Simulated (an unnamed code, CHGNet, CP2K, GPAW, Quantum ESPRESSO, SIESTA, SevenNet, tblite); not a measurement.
# Which run comes nearest? Generalised stacking fault on (111) (glide set) of a Ge-Si solid solution (72 atoms)

The cell holds 72 atoms: 51 Ge and 21 Si. Cell: a = 6.849 Å, b = 11.862 Å, c = 19.579 Å, α = 90.0°, β = 88.3°, γ = 90.0°. Diamond-structure Ge lattice (a = 5.5919 Å, the value set for the mixture), cell with z along [111], 1 x 3 x 2 periods; the third cell vector is tilted by 0.083 of 1/2[11-2] and lengthened by 0.2 Å, so the cell holds one fault (glide set); displaced by a Gaussian of 0.01 Å; 21 of 72 Ge sites given to Si at random (lattice constant by Vegard's rule between Ge and Si). Then every atom was moved at random, 0.05 Å r.m.s. a Cartesian component.

Geometry: as built.

The reference, a calculation:

- method: Kohn-Sham DFT, PBE, SSSP efficiency 1.3.0 pseudopotentials, plane waves (Quantum ESPRESSO 7.5); sssp-pbe-1.3.0-efficiency, cutoffs 45/360 Ry, Γ point
- r.m.s. force component: 0.8454 eV/Å
- longest force: 2.812 eV/Å
- pressure: 3.124 GPa
- time: 4.3 min on 4 MPI ranks of Arm Neoverse V1, shared host
- CPU time: 17 min

Runs, in no order:
A. SIESTA PBE, SZ, shift 0.01 Ry, mesh 300 Ry: Kohn-Sham DFT, PBE, PseudoDojo 0.4.1 norm-conserving pseudopotentials (converted to PSML), numerical atomic orbitals (SZ), diagonalisation
B. CP2K PBE, DZVP-UZH, 350/30 Ry, diagonalisation: Kohn-Sham DFT, PBE, GTH-PBE pseudopotentials, Gaussian and plane waves, DZVP-MOLOPT (UZH set), diagonalisation
C. GPAW PBE, LCAO dzp, h 0.16 Å: Kohn-Sham DFT, PBE, PAW, atomic orbitals (dzp)
D. SIESTA PBE, TZP, shift 0.01 Ry, mesh 300 Ry: Kohn-Sham DFT, PBE, PseudoDojo 0.4.1 norm-conserving pseudopotentials (converted to PSML), numerical atomic orbitals (TZP), diagonalisation

Q: Order them from the smallest to the largest r.m.s. force difference.

B, C, D, A.

```csv
run,"Δ force, r.m.s. (meV/Å)",share of r.m.s. force (%)
"B. CP2K PBE, DZVP-UZH, 350/30 Ry, diagonalisation",26.9,3.18
"C. GPAW PBE, LCAO dzp, h 0.16 Å",69.3,8.20
"D. SIESTA PBE, TZP, shift 0.01 Ry, mesh 300 Ry",121,14.3
"A. SIESTA PBE, SZ, shift 0.01 Ry, mesh 300 Ry",394,46.7
```

The electronic-structure runs sample only Γ, in a cell whose shortest periodic width is 7 Å, which is coarse for a cell with partly filled levels.

[Logs are printed without paths, hosts, clocks, repeated set-up lines and the standing remarks that a program may print on its own settings, such as how far it seeks lower states.]

[Hosts, paths, dates, database ids (printed as entryN), source tags and the programs' standing remarks are cut or masked in the printed files.]
